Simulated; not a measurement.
**One crystal, many levels of theory: NaScSe2 (I-III-VI2 or I-V-VI2 ordering, started on the rocksalt lattice) (I4_1/amd)**

Aim: the gap of NaScSe2 (I-III-VI2 or I-V-VI2 ordering, started on the rocksalt lattice) (I4_1/amd) at several levels of theory on one structure, with the time that each takes.

Method: density functionals, hybrids and G0W0, plane waves, PAW.

Most raw output is cut from this account.

The structure was built from a prototype and need not be the compound's stable phase.

## 1. The starting structure

It takes space group I4_1/amd (No. 141, tetragonal). The conventional cell has a = 5.618 Å, b = 5.618 Å, c = 11.613 Å, α = 90.00°, β = 90.00°, γ = 90.00°. Nearest to Na lie 6 Se at 2.82 to 3.13 Å. Nearest to Se lie 3 Sc at 2.68 to 2.82 Å and 3 Na at 2.82 to 3.13 Å. Sc has 6 Se at 2.68 to 2.82 Å nearest. It derives from Na1Sc1Se2. Farther neighbours and most contacts between anions are not listed.

The structure was relaxed with PBE. The runs that relaxed it are not among those shown. The default PAW set here is soft_2. Its files were made with PBE.

## 2. PBE on the 6×6×6 mesh

Levels along a band path and on the mesh show where this functional puts the band edges.

This step: DFT, PBE, plane waves, PAW.

The input, input.yaml:

```yaml
crystal:
  lattice:
    - [-2.8089257967, 2.8089257967, 5.8067233058]
    - [2.8089257967, -2.8089257967, 5.8067233058]
    - [2.8089257967, 2.8089257967, -5.8067233058]
  atoms:
    - { symbol: Na, position: [0.75, 0.25, 0.5] }
    - { symbol: Se, position: [0.4804907752, -0.0195092248, 0.5] }
    - { symbol: Na, position: [0.0, 0.0, 0.0] }
    - { symbol: Se, position: [0.7304907752, 0.7304907752, 0.0] }
    - { symbol: Sc, position: [0.25, 0.75, 0.5] }
    - { symbol: Se, position: [0.0195092248, 0.5195092248, 0.5] }
    - { symbol: Sc, position: [0.5, 0.5, 0.0] }
    - { symbol: Se, position: [0.2695092248, 0.2695092248, 0.0] }
kpoints:
  mp_grid: { grid: [6, 6, 6] }
  band_path:
    path:
      - [[0.0, 0.0, 0.0], [0.0, 0.0, 0.5], [0.25, 0.25, 0.25], [0.0, 0.5, 0.0], [0.0, 0.0, 0.0], [0.5, 0.5, -0.5], [0.3125, 0.6875, -0.3125]]
      - [[-0.3125, 0.3125, 0.3125], [0.0, 0.0, 0.0]]
      - [[0.0, 0.0, 0.5], [-0.125, 0.125, 0.5]]
      - [[0.5, 0.5, -0.125], [0.5, 0.5, -0.5]]
    npoints: 10
hamiltonian:
  xc: pbe
scf:
  occupations: { method: fermi_dirac, width: 0.02 }
  n_extra_bands: 6
output:
  eigenvalues: true
  forces: true
  stress: true
  write_density: true
  write_potential: true
  elf: true
  volumetric_format: npy
```

Launch:

```bash
dft run input.yaml --threads 4 --pin off --max-ram 17510MiB --backend cpu --events-out ev --progress --plain --runs-dir out
```

Elapsed: 16 s, on 4 threads of Arm Neoverse V1, shared host; peak memory 0.94 GiB.

This step gave:

* pressure: -0.01674 GPa
* filled bands: 52
* gap: 1.146 eV
* valence top at: Γ
* conduction bottom at: Γ
* least direct gap: 1.146 eV

Over mesh and path the gap is 1.146 eV, direct, at k = Γ.

## 3. PBE+SOC on the 6×6×6 mesh

This run has two-component orbitals with spin-orbit coupling.

This step: DFT, PBE with spin-orbit coupling, plane waves, PAW.

input.yaml, the sections that differ from step 2:

```yaml
kpoints:
  mp_grid: { grid: [6, 6, 6] }
  band_path:
    path:
      - [0.0, 0.0, 0.0]
      - [0.0, 0.0, 0.5]
      - [0.25, 0.25, 0.25]
      - [0.0, 0.5, 0.0]
      - [0.5, 0.5, -0.5]
      - [0.3125, 0.6875, -0.3125]
      - [-0.3125, 0.3125, 0.3125]
      - [-0.125, 0.125, 0.5]
    npoints: 1
scf:
  occupations: { method: fermi_dirac, width: 0.02 }
  n_extra_bands: 12
magnetization:
  noncollinear: true
  spin_orbit: true
# crystal, hamiltonian, output: as in step 2
```

The job ended after 83 s (4 threads; peak memory 2.1 GiB; 5.4 min of CPU time).

This step gave:

```yaml
pressure: -0.009766 GPa
gap: 1.015 eV
valence_top_at: Γ
conduction_bottom_at: Γ
least_direct_gap: 1.015 eV
```

Over mesh and listed points the gap is 1.015 eV, direct, at k = Γ. PBE+SOC against PBE: 1.015 − 1.146 = −0.131 eV, with the same mesh, set of files (read in its fully relativistic form for the spin-orbit run) and cutoff, and both edges at the same k points. The spin-orbit run sees mesh and listed points alone, so its gap is an upper bound: the coupling can move an edge off these points, and the change over the zone, its sign included where it is small, is not known.

## 4. HSE06 on the 4×4×4 mesh

HSE06 mixes in a quarter of exact exchange at short range.

This step: DFT, HSE06, plane waves, PAW.

input.yaml: that of step 3 with these lines changed.

```diff
@@ -15,3 +15,3 @@
 kpoints:
-  mp_grid: { grid: [6, 6, 6] }
+  mp_grid: { grid: [4, 4, 4] }
   band_path:
@@ -28,16 +28,7 @@
 hamiltonian:
-  xc: pbe
+  xc: hse06
 scf:
-  occupations: { method: fermi_dirac, width: 0.02 }
-  n_extra_bands: 12
-magnetization:
-  noncollinear: true
-  spin_orbit: true
+  occupations: { method: fixed }
+  n_extra_bands: 6
 output:
   eigenvalues: true
-  forces: true
-  stress: true
-  write_density: true
-  write_potential: true
-  elf: true
-  volumetric_format: npy
```

Elapsed: 3.4 min, on 4 threads; peak memory 4.4 GiB.

Numbers from this step:

```yaml
gap: 2.072 eV
valence_top_at: Γ
conduction_bottom_at: Γ
least_direct_gap: 2.072 eV
exact_exchange_fraction: 0.25
```

Over mesh and listed points the gap is 2.072 eV, direct, at k = Γ. HSE06 against PBE: 2.072 − 1.146 = +0.926 eV. The runs also differ in mesh (6×6×6 and 4×4×4), so how much of this comes from the functional alone is not known.

## 5. G0W0@PBE, 4×4×4 mesh, 547 empty bands, screening to 120 eV

G0W0 replaces the xc potential by a self-energy built once from the orbitals of the start. Levels are corrected in the window of bands that the input names, at points of the mesh.

This step: G0W0 on PBE, plane waves, PAW.

input.yaml: that of step 4 with these lines changed.

```diff
@@ -16,19 +16,11 @@
   mp_grid: { grid: [4, 4, 4] }
-  band_path:
-    path:
-      - [0.0, 0.0, 0.0]
-      - [0.0, 0.0, 0.5]
-      - [0.25, 0.25, 0.25]
-      - [0.0, 0.5, 0.0]
-      - [0.5, 0.5, -0.5]
-      - [0.3125, 0.6875, -0.3125]
-      - [-0.3125, 0.3125, 0.3125]
-      - [-0.125, 0.125, 0.5]
-    npoints: 1
 hamiltonian:
-  xc: hse06
+  xc: pbe
 scf:
   occupations: { method: fixed }
-  n_extra_bands: 6
-output:
-  eigenvalues: true
+gw:
+  n_empty_bands: 547
+  ecut_chi: 120.0
+  qp_bands: [v2, c2]
+  qp_kpoints: band_edges
+  screening: { model: contour_deformation }
```

Wall time 17 min (4 threads); peak memory 2.9 GiB; 64 min of CPU time.

Numbers from this step:

```yaml
bands_summed: 599
rpa_eps_infinity_on_this_mesh_eigenvalues: 7.269, 8.191, 8.191
plane_waves_in_the_screening_matrix: 543
g0w0_gap_over_the_corrected_points: 2.523 eV
k_of_the_valence_top: 0, 0, 0
k_of_the_conduction_bottom: 0, 0, 0
starting_gap_on_the_mesh: 1.142 eV
z_at_the_valence_top: 0.7481
z_at_the_conduction_bottom: 0.7138
least_direct_g0w0_gap_over_the_corrected_points: 2.523 eV
```

Over 9 of 13 irreducible mesh points the G0W0 gap is 2.523 eV, direct, at k = Γ. The PBE gap of this run on the mesh is 1.142 eV. The two states that bound the G0W0 gap lie that far apart at the start, so the correction of the gap is 2.523 − 1.142 = +1.381 eV.

## 6. The ladder

Each gap is the least one over the points named; times are wall times on shared hosts, not benchmarks. A G0W0 time includes the run's own self-consistent start. Runs with listed points see these and the mesh alone, so an edge that moves elsewhere is missed. Rows marked * are further runs, not shown as steps, whose inputs differ from the G0W0 step on the same start in the columns given; solver thresholds can differ too.

```csv
level,mesh,"files, cutoff","bands summed, screening",points,gap (eV),valence top,conduction bottom,least direct gap (eV),time
PBE,6×6×6,"soft_2 PAW, 420 eV",-,mesh and path,1.146,Γ,Γ,1.146,16 s
PBE+SOC,6×6×6,"soft_2 PAW, 420 eV",-,mesh and listed points,1.015,Γ,Γ,1.015,83 s
HSE06,4×4×4,"soft_2 PAW, 420 eV",-,mesh and listed points,2.072,Γ,Γ,2.072,3.4 min
G0W0@PBE*,4×4×4,"soft_2 PAW, 420 eV","190, 48 eV",9 of 13 irreducible mesh points,2.358,Γ,Γ,2.358,1.9 min
G0W0@PBE,4×4×4,"soft_2 PAW, 420 eV","599, 120 eV",9 of 13 irreducible mesh points,2.523,Γ,Γ,2.523,17 min
```

## 7. Summary of results

* PBE, over mesh and path: 1.146 eV
* PBE+SOC, over mesh and listed points: 1.015 eV
* HSE06, over mesh and listed points: 2.072 eV
* G0W0@PBE (599 bands, 4×4×4), over 9 of 13 irreducible mesh points: 2.523 eV
* known limits: finite bands, screening cutoff and k mesh; no spin-orbit coupling in G0W0

The rows run from 1.015 eV (PBE+SOC) to 2.523 eV (G0W0@PBE (599 bands, 4×4×4)). They differ in mesh, bands and screening cutoff of G0W0 and the points over which the gap was sought as well as in level, so only pairs that share these are like for like. PBE+SOC against PBE: 1.015 − 1.146 = −0.131 eV, with the same mesh, set of files (read in its fully relativistic form for the spin-orbit run) and cutoff, and both edges at the same k points. The spin-orbit run sees mesh and listed points alone, so its gap is an upper bound: the coupling can move an edge off these points, and the change over the zone, its sign included where it is small, is not known. G0W0@PBE (599 bands, 4×4×4) moves the gap of its own start on the mesh by 2.523 − 1.142 = +1.381 eV, between the same two levels. Both edges that PBE shows over mesh and path lie at k points where levels were corrected. Levels at other points were not corrected, so a lower G0W0 gap elsewhere in the zone is not ruled out. What spin-orbit coupling does to the G0W0 levels was not computed, so no sum with the G0W0 gap is formed. For G0W0@PBE: from 190 bands and 48 eV to 599 bands and 120 eV the gap moves by 2.523 − 2.358 = +0.165 eV; bands and screening cutoff rise together, so their parts are not told apart. Two runs can't test a law of convergence, so the limit is not known. The G0W0 runs are scalar-relativistic. No pair of G0W0 runs that differ in the mesh alone is shown (4×4×4 is a supercell whose nearest images lie 22 Å apart), so the error from the mesh is not known here. G0W0 is shown with one set of atomic data (soft_2 PAW), so the error from the files is not known here.

[Paths, hosts, dates, memory and timing lines, banners, echoed tables and standing remarks are left out of the program output.]

[Logs are printed without paths, hosts, clocks, repeated set-up lines and the standing remarks that a program may print on its own settings, such as how far it seeks lower states.]

[Runs of the session that timed out or met a known fault of the program may be left out.]

[Cells called generated may have been cut or substituted from an entry of the Crystallography Open Database or the Materials Project.]

[Hosts, paths, dates, database ids (printed as entryN), source tags and the programs' standing remarks are cut or masked in the printed files.]

[Where an RPA ε∞ is given, it is that of the G0W0 mesh and is not shown converged in it. Names of k-points follow the symmetry that the program found, which can be lower than the space group named. Band edges on a path are those of the sampled points; other points can move an edge, and change direct to indirect where valleys lie close.]

[Hybrid gaps are those of their k-mesh and are not shown converged in it.]
